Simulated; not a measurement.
# Decaying states in the gap of K2CuMoBr3O3, part 2 of 3

A new crystal, K2CuMoBr3O3: structure, gap and complex bands. It is built by putting Br for F, Cu for Na in the K2NaMoO3F3 structure of space group Fmm2, with the volume rescaled by atomic radii. The parent structure comes from the Materials Project.

PBE DFT, plane waves, PAW files (the session's first sound run).

So far. Step 2 (Cell and atoms at rest): The largest force component on a free atom ends at 0.014 eV/Å.

The structure was built from a prototype and need not be the compound's stable phase.

## 3. The bulk crystal and its band edges

The energy window and the wavevectors of the next steps follow from the band edges, so these are searched first, off the mesh as well.

The input, input.yaml:

```yaml
crystal:
  lattice:
    - [0.0, 5.524714553, 5.8841438828]
    - [3.607730005, 0.0, 5.8841438828]
    - [3.607730005, 5.524714553, 0.0]
  atoms:
    - { symbol: K, position: [0.7710909824, 0.7710909824, 0.7289090176] }
    - { symbol: K, position: [0.2710909824, 0.2710909824, 0.2289090176] }
    - { symbol: Cu, position: [0.5084656349, 0.5084656349, 0.4915343651] }
    - { symbol: Mo, position: [0.0354259608, 0.0354259608, 0.9645740392] }
    - { symbol: O, position: [0.2168507979, 0.7459041133, 0.7831492021] }
    - { symbol: O, position: [0.1817419314, 0.1817419314, 0.8182580686] }
    - { symbol: O, position: [0.7459041133, 0.2168507979, 0.2540958867] }
    - { symbol: Br, position: [0.2563630737, 0.7784885445, 0.2215114555] }
    - { symbol: Br, position: [0.7345769788, 0.7345769788, 0.2654230212] }
    - { symbol: Br, position: [0.7784885445, 0.2563630737, 0.7436369263] }
kpoints:
  mp_grid: { grid: [4, 4, 4] }
  band_path: { path: [VBM, CBM], npoints: 30 }
scf:
  occupations: { method: fixed }
hamiltonian:
  xc: pbe
output:
  eigenvalues: true
  write_potential: true
  write_density: true
  volumetric_format: npy
```

Command:

```sh
dft run input.yaml --threads 2 --pin off --max-ram 4096MiB --backend cpu --events-out ev --progress --plain --runs-dir out
```

Numbers of over 12 decimals in the logs are rounded to 6 here.

Output:

```text
[...]
Crystal: 10 atoms, lattice volume = 234.562 Å³
Basis set: ecut = 420 eV, 4617 PW (Γ)
Bands: 55, of which v1, the nominal top of the filled ones, is band 45 counted from 1 (44 counted from 0)
Symmetry: 4 space group operations
[...]
k-points: 18 of 64 (time reversal used)
[...]
SCF iter   1: F=—  HF=-24714.816245 eV  |F-HF|=—  |Δ(HF+E_count)|=         —  Δρ=4.96e-3  dr2=6.71e-2  ethr=1.77e-3  ⟨swp⟩=5.0  Hψ=3633  notcnv=0  defer=141
[...]
SCF iter  10: F=-24714.802699 eV  HF=-24714.802699 eV  |F-HF|=2.00e-8  |Δ(HF+E_count)|=   1.09e-7  Δρ=4.24e-6  dr2=5.83e-8  ethr=1.11e-10  ⟨swp⟩=15.1  Hψ=4273  notcnv=0
SCF 1 converged in 10 iterations: F = -24714.802699 eV  dr2 = 5.83e-8
[...]
NSCF: frozen V_eff on 46 k-points
[...]
SCF converged after 10 iterations
Free energy (F): -24714.802699 eV
[...]
Internal energy: -24714.802699 eV  (E = F + TS)
E sigma→0 (E₀):  -24714.802699 eV
Fermi energy:    5.300096 eV
[...]
--- Band table (eV; the first three rows and the last of 18) ---
  k-point 0: bands = [... 41 lower, 4.0600, 4.0962, 4.6586, 5.1963, 5.9350, 6.4392, 7.6836, 7.8547, ... 6 higher]
  k-point 1: bands = [... 41 lower, 4.1211, 4.3531, 4.5285, 5.0595, 5.9611, 6.3369, 7.4550, 7.9054, ... 6 higher]
  k-point 2: bands = [... 41 lower, 4.2052, 4.3592, 4.5915, 4.8980, 6.0213, 6.1479, 7.2670, 7.8158, ... 6 higher]
  k-point 17: bands = [... 41 lower, 4.0656, 4.1161, 4.7341, 4.7513, 5.9637, 6.4656, 7.7195, 8.4397, ... 6 higher]
```

Elapsed: 83 s, on 2 threads of Arm Neoverse V2, shared host; peak memory 0.66 GiB.

This step gave:

```
free energy         : -24714.8027 eV
Fermi energy        : 5.300 eV
gap on the k-mesh   : 0.6269 eV
gap on path         : 0.6220 eV, by band count; negative where bands overlap
direct gap on path  : 0.6652 eV
edge places on path : 0, 0.7681 1/A along the path
```

Electronic bands along the path, in eV, zero at the Fermi level (highest filled level under fixed occupations); v1 is the highest filled band, c1 the lowest empty one:

```
  point     v4     v3     v2     v1    c1    c2    c3    c4
    VBM  -1.09  -0.86  -0.65   0.00  0.68  1.24  1.64  3.05
halfway  -1.22  -1.19  -0.59  -0.33  0.65  1.15  2.45  2.90
    CBM  -1.18  -0.86  -0.55  -0.41  0.63  1.22  1.96  3.13
```

The searched edges give 0.622 eV, against 0.627 eV on the mesh.

## 4. Complex bands

This step: PBE DFT, plane waves, PAW files; complex bands by layer matching along the plane's normal.

The same crystal is laid in a cell whose first two vectors span the (010) plane (indices of the standard conventional cell, whose axes can be ordered otherwise than in the bulk input). At fixed energy and wavevector in the plane the solver finds all kz, real and complex. A few wavevectors are listed, (0, 0) and (0.4896, 0.4896) in units of the plane's reciprocal vectors; the slowest state needn't be among them.

The input, input.yaml:

```yaml
crystal:
  lattice:
    - [6.902091351, 0.0, 0.0]
    - [3.130563237, 6.151295704, 0.0]
    - [1.885764057, -3.075647852, 5.524714553]
  atoms:
    - { symbol: K, position: [0.2710909824, 0.2710909824, 0.5] }
    - { symbol: K, position: [0.7710909824, 0.7710909824, 0.5] }
    - { symbol: Cu, position: [0.5084656349, 0.5084656349, 0.0] }
    - { symbol: Mo, position: [0.0354259608, 0.0354259608, 0.0] }
    - { symbol: O, position: [0.2168507979, 0.7459041133, 0.0] }
    - { symbol: O, position: [0.1817419314, 0.1817419314, 0.0] }
    - { symbol: O, position: [0.7459041133, 0.2168507979, 0.0] }
    - { symbol: Br, position: [0.7784885445, 0.2563630737, 0.4778745292] }
    - { symbol: Br, position: [0.7345769788, 0.7345769788, 0.0] }
    - { symbol: Br, position: [0.2563630737, 0.7784885445, 0.5221254708] }
kpoints:
  mp_grid: { grid: [4, 4, 4] }
scf:
  occupations: { method: fixed }
hamiltonian:
  xc: pbe
output:
  eigenvalues: true
  transmission:
    leads: [[0, 0]]
    kpoints: [[0.0, 0.0], [0.4896, 0.4896]]
    e_range: [-1.0, 1.62]
    de: 0.05
```

Output:

```text
[...]
Crystal: 10 atoms, lattice volume = 234.562 Å³
Basis set: ecut = 420 eV, 4617 PW (Γ)
Bands: 55, of which v1, the nominal top of the filled ones, is band 45 counted from 1 (44 counted from 0)
Symmetry: 4 space group operations
[...]
k-points: 18 of 64 (time reversal used)
[...]
SCF iter   1: F=—  HF=-24714.816247 eV  |F-HF|=—  |Δ(HF+E_count)|=         —  Δρ=4.96e-3  dr2=6.72e-2  ethr=1.77e-3  ⟨swp⟩=5.0  Hψ=3574  notcnv=0  defer=141
[...]
SCF iter  10: F=-24714.802658 eV  HF=-24714.802658 eV  |F-HF|=2.01e-8  |Δ(HF+E_count)|=   1.07e-7  Δρ=4.23e-6  dr2=5.89e-8  ethr=1.11e-10  ⟨swp⟩=15.1  Hψ=4220  notcnv=0
SCF 1 converged in 10 iterations: F = -24714.802658 eV  dr2 = 5.89e-8
[...]
transmission: 9 of 18 steps passed
transmission: 18 of 18 steps passed
SCF converged after 10 iterations
Free energy (F): -24714.802658 eV
[...]
Internal energy: -24714.802658 eV  (E = F + TS)
E sigma→0 (E₀):  -24714.802658 eV
Fermi energy:    5.300105 eV
[...]
--- Band table (eV; the first three rows and the last of 18) ---
  k-point 0: bands = [... 41 lower, 4.0600, 4.0962, 4.6586, 5.1963, 5.9350, 6.4392, 7.6836, 7.8547, ... 6 higher]
  k-point 1: bands = [... 41 lower, 4.1761, 4.4430, 4.6552, 5.3001, 5.9629, 6.5262, 7.0279, 8.2563, ... 6 higher]
  k-point 2: bands = [... 41 lower, 4.1667, 4.3454, 4.6492, 5.2355, 6.0492, 6.6190, 6.6830, 8.4052, ... 6 higher]
  k-point 17: bands = [... 41 lower, 4.2076, 4.3323, 4.7423, 4.8429, 5.9598, 6.6138, 6.9634, 8.4071, ... 6 higher]
--- Transmission ---
  basis      : 375 plane waves across, 9 finite elements along
  points     : 2, as listed
  energies   : 53 from -1.000000 to 1.600000 eV about the Fermi level, 0.050000 eV apart; the leads are filled to 0.313427 eV, and channels, transmission and decay are at 0.300000 eV
  crystal 0  : Cu1O3Br3Mo1K2, at the sites [0, 0], period 5.5247 Å: whole cells are its period
    offset         : up to 0.0000 Å between an atom of the period and one for which it stands
    channels       : 0.000000e0 a spin
    conductance    : none, the energies end too early or step too widely for 300 K: set another output.transmission.e_range or a lower de, or, where they end at an eighth of basis.ecutwfc, a higher one
    slowest decay  : 0.1805 /Å at (0.0000, 0.0000)
```

The job ended after 2.2 min (2 threads; peak memory 1.4 GiB).

This step gave:

```yaml
level_to_which_the_leads_are_filled: 0.3134 eV from the Fermi level
decay_constant_at_the_filling_level_zone_centre: 0.1805 Å⁻¹
decay_constant_at_the_filling_level_slowest_listed_point: 0.1805 Å⁻¹
```

K parallel (0, 0); values up to 1.5 1/Å, a degenerate pair printed once or twice; energies at which all values exceed this have no row. Table of Im kz of the slowest decaying states by energy, zero at the highest filled level on the SCF mesh:

```
energy (eV)  decay 1 (Å⁻¹)  decay 2 (Å⁻¹)  decay 3 (Å⁻¹)  decay 4 (Å⁻¹)
     -1.000          0.378          0.467          0.519          0.663
     -0.800         0.0819          0.254          0.390          0.524
     -0.600          0.168          0.392          0.500          0.559
     -0.400          0.233          0.375          0.542          0.563
     -0.200          0.266          0.268          0.315          0.568
      0.000          0.391          0.570          0.651          0.747
      0.200          0.163          0.399          0.570          0.671
      0.400          0.191          0.376          0.567          0.675
      0.600          0.188          0.287          0.521          0.597
      0.800          0.248          0.269          0.298          0.435
      1.000          0.218          0.301          0.319          0.505
      1.200          0.200          0.317          0.561          0.562
      1.400          0.219          0.241          0.304          0.533
      1.600          0.282          0.357          0.376          0.509
```

K parallel (0.4896, 0.4896); values up to 1.5 1/Å, a degenerate pair printed once or twice; energies at which all values exceed this have no row. Table of Im kz of the slowest decaying states by energy, zero at the highest filled level on the SCF mesh:

```
energy (eV)  decay 1 (Å⁻¹)  decay 2 (Å⁻¹)  decay 3 (Å⁻¹)  decay 4 (Å⁻¹)
      -1.00          0.393          0.549          0.600          0.627
      -0.85          0.228          0.419          0.563          0.622
      -0.75          0.133          0.305          0.375          0.573
      -0.60          0.129          0.249          0.350          0.605
      -0.50          0.208          0.304          0.539          0.550
      -0.35         0.0745          0.509          0.568          0.577
      -0.20          0.138          0.585          0.610          0.639
      -0.10          0.157          0.587          0.594          0.695
       0.00          0.171          0.569          0.589          0.726
       0.05          0.176          0.555          0.590          0.737
       0.15          0.183          0.526          0.590          0.755
       0.30          0.188          0.481          0.589          0.770
       0.45          0.180          0.430          0.583          0.765
       0.55          0.151          0.388          0.575          0.716
       0.70          0.153          0.182          0.434          0.556
       0.80          0.205          0.254          0.464          0.492
       0.95          0.209          0.318          0.395          0.485
       1.10          0.205          0.235          0.352          0.495
       1.20          0.200          0.366          0.499          0.606
       1.35          0.167          0.187          0.380          0.500
       1.45          0.172          0.294          0.386          0.498
       1.60          0.128          0.384          0.390          0.492
```

At the listed wavevectors the last open channel is at +0.00 eV and the next at +0.65 eV on the grid. At +0.30 eV, the grid energy nearest the filling level (the middle of the gap on the SCF mesh), the slowest state at the listed wavevectors decays with κ = 0.180 Å⁻¹, its amplitude falling by e over 5.5 Å. Through 1 nm of this crystal that state's transmission falls by exp(−2 × 0.180 Å⁻¹ × 10 Å) = 0.027.

## 5. Band edges at another level, cutoff 500 eV

This step: r2SCAN DFT, plane waves, PAW files.

The edges again with r2SCAN, at the same atoms. Against that run the cutoff is 500 eV against 420.

The input, input.yaml:

```yaml
crystal:
  lattice:
    - [0.0, 5.524714553, 5.8841438828]
    - [3.607730005, 0.0, 5.8841438828]
    - [3.607730005, 5.524714553, 0.0]
  atoms:
    - { symbol: K, position: [0.7710909824, 0.7710909824, 0.7289090176] }
    - { symbol: K, position: [0.2710909824, 0.2710909824, 0.2289090176] }
    - { symbol: Cu, position: [0.5084656349, 0.5084656349, 0.4915343651] }
    - { symbol: Mo, position: [0.0354259608, 0.0354259608, 0.9645740392] }
    - { symbol: O, position: [0.2168507979, 0.7459041133, 0.7831492021] }
    - { symbol: O, position: [0.1817419314, 0.1817419314, 0.8182580686] }
    - { symbol: O, position: [0.7459041133, 0.2168507979, 0.2540958867] }
    - { symbol: Br, position: [0.2563630737, 0.7784885445, 0.2215114555] }
    - { symbol: Br, position: [0.7345769788, 0.7345769788, 0.2654230212] }
    - { symbol: Br, position: [0.7784885445, 0.2563630737, 0.7436369263] }
kpoints:
  mp_grid: { grid: [4, 4, 4] }
  band_path: { path: [VBM, CBM], npoints: 30 }
scf:
  occupations: { method: fixed }
hamiltonian:
  xc: r2scan
output:
  eigenvalues: true
```

Output:

```text
[...]
Crystal: 10 atoms, lattice volume = 234.562 Å³
Basis set: ecut = 500 eV, 5941 PW (Γ), exchange–correlation on 240×216×200 points (64 copies of the dense FFT grid, shifted against one another)
Bands: 55, of which v1, the nominal top of the filled ones, is band 45 counted from 1 (44 counted from 0)
Symmetry: 4 space group operations
[...]
k-points: 18 of 64 (time reversal used)
[...]
SCF iter   1: F=—  HF=-24775.421317 eV  |F-HF|=—  |Δ(HF+E_count)|=         —  Δρ=2.05e-2  dr2=1.21e0  dr2_τ=3.08e-1  ethr=1.77e-3  ⟨swp⟩=5.0  Hψ=3612  notcnv=0  defer=137
[...]
SCF iter  13: F=-24775.324270 eV  HF=-24775.324270 eV  |F-HF|=1.96e-8  |Δ(HF+E_count)|=   2.77e-8  Δρ=3.04e-6  dr2=2.11e-8  dr2_τ=9.22e-10  ethr=1.11e-10  ⟨swp⟩=2.9  Hψ=2190  notcnv=0
SCF 1 converged in 13 iterations: F = -24775.324270 eV  dr2 = 2.11e-8
[...]
SCF converged after 13 iterations
Free energy (F): -24775.324270 eV
[...]
Internal energy: -24775.324270 eV  (E = F + TS)
E sigma→0 (E₀):  -24775.324270 eV
Fermi energy:    5.141162 eV
[...]
--- Band table (eV; the first three rows and the last of 18) ---
  k-point 0: bands = [... 41 lower, 3.9114, 3.9147, 4.4683, 5.0297, 5.8500, 6.3397, 7.7731, 7.9603, ... 6 higher]
  k-point 1: bands = [... 41 lower, 3.9614, 4.1706, 4.3463, 4.8985, 5.8769, 6.2394, 7.4213, 7.9816, ... 6 higher]
  k-point 2: bands = [... 41 lower, 4.0607, 4.1871, 4.3951, 4.7496, 5.9368, 6.0590, 7.2124, 7.8661, ... 6 higher]
  k-point 17: bands = [... 41 lower, 3.9172, 3.9333, 4.5528, 4.6012, 5.8766, 6.3634, 7.6773, 8.4455, ... 6 higher]
```

It took 2.6 min on 2 threads; peak memory 1.2 GiB.

This step gave:

- free energy: -24775.3243 eV
- Fermi energy: 5.141 eV
- gap on the k-mesh: 0.7041 eV
- gap on path: 0.6981 eV, by band count; negative where bands overlap
- direct gap on path: 0.7483 eV
- edge places on path: 0, 0.8708 1/A along the path

Electronic bands along the path, in eV, zero at the Fermi level (highest filled level under fixed occupations); v1 is the highest filled band, c1 the lowest empty one:

```
  point     v4     v3     v2     v1    c1    c2    c3    c4
    VBM  -1.14  -0.90  -0.68   0.00  0.75  1.30  1.74  3.28
halfway  -1.09  -0.96  -0.75  -0.41  0.81  0.92  2.02  2.77
    CBM  -1.22  -0.90  -0.59  -0.38  0.70  1.28  2.08  3.29
```

The searched edges give 0.698 eV, against 0.704 eV on the mesh.

## 6. Complex bands at another level, cutoff 500 eV

This step: r2SCAN DFT, plane waves, PAW files; complex bands by layer matching along the plane's normal.

The complex bands at that level, over its own gap, at (0, 0) and (-0.5, -0.5).

The input, input.yaml:

```yaml
crystal:
  lattice:
    - [6.902091351, 0.0, 0.0]
    - [3.130563237, 6.151295704, 0.0]
    - [1.885764057, -3.075647852, 5.524714553]
  atoms:
    - { symbol: K, position: [0.2710909824, 0.2710909824, 0.5] }
    - { symbol: K, position: [0.7710909824, 0.7710909824, 0.5] }
    - { symbol: Cu, position: [0.5084656349, 0.5084656349, 0.0] }
    - { symbol: Mo, position: [0.0354259608, 0.0354259608, 0.0] }
    - { symbol: O, position: [0.2168507979, 0.7459041133, 0.0] }
    - { symbol: O, position: [0.1817419314, 0.1817419314, 0.0] }
    - { symbol: O, position: [0.7459041133, 0.2168507979, 0.0] }
    - { symbol: Br, position: [0.7784885445, 0.2563630737, 0.4778745292] }
    - { symbol: Br, position: [0.7345769788, 0.7345769788, 0.0] }
    - { symbol: Br, position: [0.2563630737, 0.7784885445, 0.5221254708] }
kpoints:
  mp_grid: { grid: [4, 4, 4] }
scf:
  occupations: { method: fixed }
hamiltonian:
  xc: r2scan
output:
  eigenvalues: true
  transmission:
    leads: [[0, 0]]
    kpoints: [[0.0, 0.0], [-0.5, -0.5]]
    e_range: [-1.0, 1.7]
    de: 0.05
```

Output:

```text
[...]
Crystal: 10 atoms, lattice volume = 234.562 Å³
Basis set: ecut = 500 eV, 5941 PW (Γ), exchange–correlation on 216×216×200 points (64 copies of the dense FFT grid, shifted against one another)
Bands: 55, of which v1, the nominal top of the filled ones, is band 45 counted from 1 (44 counted from 0)
Symmetry: 4 space group operations
[...]
k-points: 18 of 64 (time reversal used)
[...]
SCF iter   1: F=—  HF=-24775.421209 eV  |F-HF|=—  |Δ(HF+E_count)|=         —  Δρ=2.05e-2  dr2=1.21e0  dr2_τ=3.08e-1  ethr=1.77e-3  ⟨swp⟩=5.0  Hψ=3645  notcnv=0  defer=137
[...]
SCF iter  13: F=-24775.324270 eV  HF=-24775.324270 eV  |F-HF|=1.81e-8  |Δ(HF+E_count)|=   2.57e-8  Δρ=2.94e-6  dr2=1.96e-8  dr2_τ=8.58e-10  ethr=1.11e-10  ⟨swp⟩=2.6  Hψ=2124  notcnv=0
SCF 1 converged in 13 iterations: F = -24775.324270 eV  dr2 = 1.96e-8
[...]
transmission: 10 of 20 steps passed
transmission: 20 of 20 steps passed
SCF converged after 13 iterations
Free energy (F): -24775.324270 eV
[...]
Internal energy: -24775.324270 eV  (E = F + TS)
E sigma→0 (E₀):  -24775.324270 eV
Fermi energy:    5.141164 eV
[...]
--- Band table (eV; the first three rows and the last of 18) ---
  k-point 0: bands = [... 41 lower, 3.9114, 3.9147, 4.4683, 5.0297, 5.8500, 6.3397, 7.7731, 7.9603, ... 6 higher]
  k-point 1: bands = [... 41 lower, 3.9686, 4.2531, 4.4652, 5.1412, 5.8799, 6.4248, 6.9816, 8.4278, ... 6 higher]
  k-point 2: bands = [... 41 lower, 4.0202, 4.1296, 4.4603, 5.0796, 5.9608, 6.5155, 6.6330, 8.4129, ... 6 higher]
  k-point 17: bands = [... 41 lower, 4.0543, 4.1201, 4.5451, 4.7229, 5.8758, 6.5106, 6.9091, 8.4138, ... 6 higher]
--- Transmission ---
  basis      : 445 plane waves across, 10 finite elements along
  points     : 2, as listed
[...]
channels       : 0.000000e0 a spin
[...]
slowest decay  : 0.1915 /Å at (0.0000, 0.0000)
```

It took 3.9 min on 2 threads; peak memory 2.2 GiB.

This step gave:

- level to which the leads are filled: 0.3521 eV from the Fermi level
- decay constant at the filling level, zone centre: 0.1915 Å⁻¹
- decay constant at the filling level, slowest listed point: 0.1915 Å⁻¹

K parallel (0, 0); values up to 1.5 1/Å, a degenerate pair printed once or twice; energies at which all values exceed this have no row. Im kz of the slowest decaying states against energy, zero at the highest filled level on the SCF mesh:

```
energy (eV)  decay 1 (Å⁻¹)  decay 2 (Å⁻¹)  decay 3 (Å⁻¹)  decay 4 (Å⁻¹)
     -1.000         0.0736          0.416          0.496          0.544
     -0.800          0.107          0.295          0.425          0.548
     -0.600          0.188          0.423          0.499          0.547
     -0.400          0.258          0.402          0.557          0.578
     -0.200          0.244          0.254          0.358          0.582
      0.000          0.421          0.585          0.671          0.755
      0.200          0.166          0.428          0.584          0.689
      0.400          0.197          0.410          0.581          0.696
      0.600          0.214          0.348          0.555          0.609
      0.800          0.295          0.308          0.468          0.603
      1.000          0.228          0.341          0.354          0.464
      1.200          0.214          0.350          0.550          0.590
      1.400          0.131          0.184          0.347          0.567
      1.600          0.307          0.334          0.335          0.541
```

K parallel (-0.5, -0.5); values up to 1.5 1/Å, a degenerate pair printed once or twice; energies at which all values exceed this have no row. Table of Im kz of the slowest decaying states by energy, zero at the highest filled level on the SCF mesh:

```
energy (eV)  decay 1 (Å⁻¹)  decay 2 (Å⁻¹)  decay 3 (Å⁻¹)  decay 4 (Å⁻¹)
     -1.000         0.0994          0.426          0.570          0.630
     -0.800          0.126          0.310          0.433          0.588
     -0.600          0.166          0.199          0.282          0.594
     -0.400          0.487          0.560          0.592          0.669
     -0.200          0.135          0.601          0.629          0.650
      0.000          0.174          0.591          0.605          0.734
      0.200          0.193          0.537          0.605          0.771
      0.400          0.199          0.480          0.601          0.793
      0.600          0.173          0.407          0.586          0.723
      0.800          0.200          0.203          0.455          0.523
      1.000          0.216          0.324          0.400          0.494
      1.200          0.141          0.212          0.371          0.509
      1.400          0.155          0.199          0.394          0.513
      1.600          0.170          0.358          0.405          0.510
```

At the listed wavevectors the last open channel is at +0.00 eV and the next at +0.75 eV on the grid. At +0.35 eV, the grid energy nearest the filling level (the middle of the gap on the SCF mesh), the slowest state at the listed wavevectors decays with κ = 0.192 Å⁻¹, its amplitude falling by e over 5.2 Å; the first such run, plane (010), gave 0.180 Å⁻¹.

(Continued in part 3 of 3.)

[Logs are printed without paths, hosts, clocks, repeated set-up lines and the standing remarks that a program may print on its own settings, such as how far it seeks lower states.]

[Hosts, paths, dates, database ids (printed as entryN), source tags and the programs' standing remarks are cut or masked in the printed files.]

[New means built here by substitution; the compound itself may be known and measured.]
